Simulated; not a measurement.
Computed results, one entry a study.

```xyz
16
Lattice="5.105 0.000 0.000 2.553 4.421 0.000 0.000 0.000 23.665" Properties=species:S:1:pos:R:3 subject="Simulated STM of Cu(111)-(2x2)-Mn surface alloy" method="plane-wave DFT, PBE-D3(BJ), built-in PAW; Tersoff-Hamann images (and 1 further level or step)" program="unnamed code" settings_of_one_run="cutoff 420 eV, 12×12×1 k-mesh, Fermi-Dirac occupations, smearing width 0.05 eV, collinear spin, surface Cu(111)-(2x2)-Mn surface alloy, biases (-0.3, -1, -2, 0.3, 1, 2) V, heights (2.5, 4) Å, PAW set soft 2, starting moments on Mn, summing to 3.5 μB" cost="4 runs, 29 min in all on 4 threads of Intel Xeon Platinum 8259CL at 2.50GHz (Skylake/Cascade Lake), shared host (the runs of this entry)" notes="The run is spin-polarised, with a total moment of 4.65 μB a cell (absolute 4.97). The program’s warnings: dispersion switch in reach, moment headroom below auto and xc potential rough in thin density. The in-plane cell was held at the value typed in, not relaxed." work_function="4.45 eV" filled_states_sample_bias_minus_0p3_v_setpoint_the_mean_density_at_2p5_a="corrugation 0.25 Å, highest over Mn" filled_states_sample_bias_minus_0p3_v_setpoint_the_mean_density_at_4_a="corrugation 0.11 Å, highest over Mn" filled_states_sample_bias_minus_1_v_setpoint_the_mean_density_at_2p5_a="corrugation 0.26 Å, highest over Mn" filled_states_sample_bias_minus_1_v_setpoint_the_mean_density_at_4_a="corrugation 0.12 Å, highest over Mn" filled_states_sample_bias_minus_2_v_setpoint_the_mean_density_at_2p5_a="corrugation 0.30 Å, highest over Mn" filled_states_sample_bias_minus_2_v_setpoint_the_mean_density_at_4_a="corrugation 0.13 Å, highest over Mn" empty_states_sample_bias_plus_0p3_v_setpoint_the_mean_density_at_2p5_a="corrugation 0.23 Å, highest over Mn" empty_states_sample_bias_plus_0p3_v_setpoint_the_mean_density_at_4_a="corrugation 0.084 Å, highest over Mn" empty_states_sample_bias_plus_1_v_setpoint_the_mean_density_at_2p5_a="corrugation 0.40 Å, highest over Mn" empty_states_sample_bias_plus_1_v_setpoint_the_mean_density_at_4_a="corrugation 0.17 Å, highest over Mn" empty_states_sample_bias_plus_2_v_setpoint_the_mean_density_at_2p5_a="corrugation 0.71 Å, highest over Mn" empty_states_sample_bias_plus_2_v_setpoint_the_mean_density_at_4_a="corrugation 0.38 Å, highest over Mn"
Cu    0.000    0.000    8.500
Cu    1.276    2.211    8.500
Cu    2.553    0.000    8.500
Cu    3.829    2.211    8.500
Cu    1.276    0.737   10.584
Cu    2.553    2.948   10.584
Cu    3.829    0.737   10.584
Cu    5.105    2.948   10.584
Cu    2.561    1.479   12.620
Cu    3.829    3.674   12.620
Cu    5.097    1.479   12.620
Cu    6.382    3.684   12.602
Cu   -0.004   -0.002   14.650
Cu    1.276    2.215   14.650
Cu    2.557   -0.002   14.650
Mn    3.829    2.211   15.095
```

[Logs are printed without paths, hosts, clocks, repeated set-up lines and the standing remarks that a program may print on its own settings, such as how far it seeks lower states.]

[Hosts, paths, dates, database ids (printed as entryN), source tags and the programs' standing remarks are cut or masked in the printed files.]
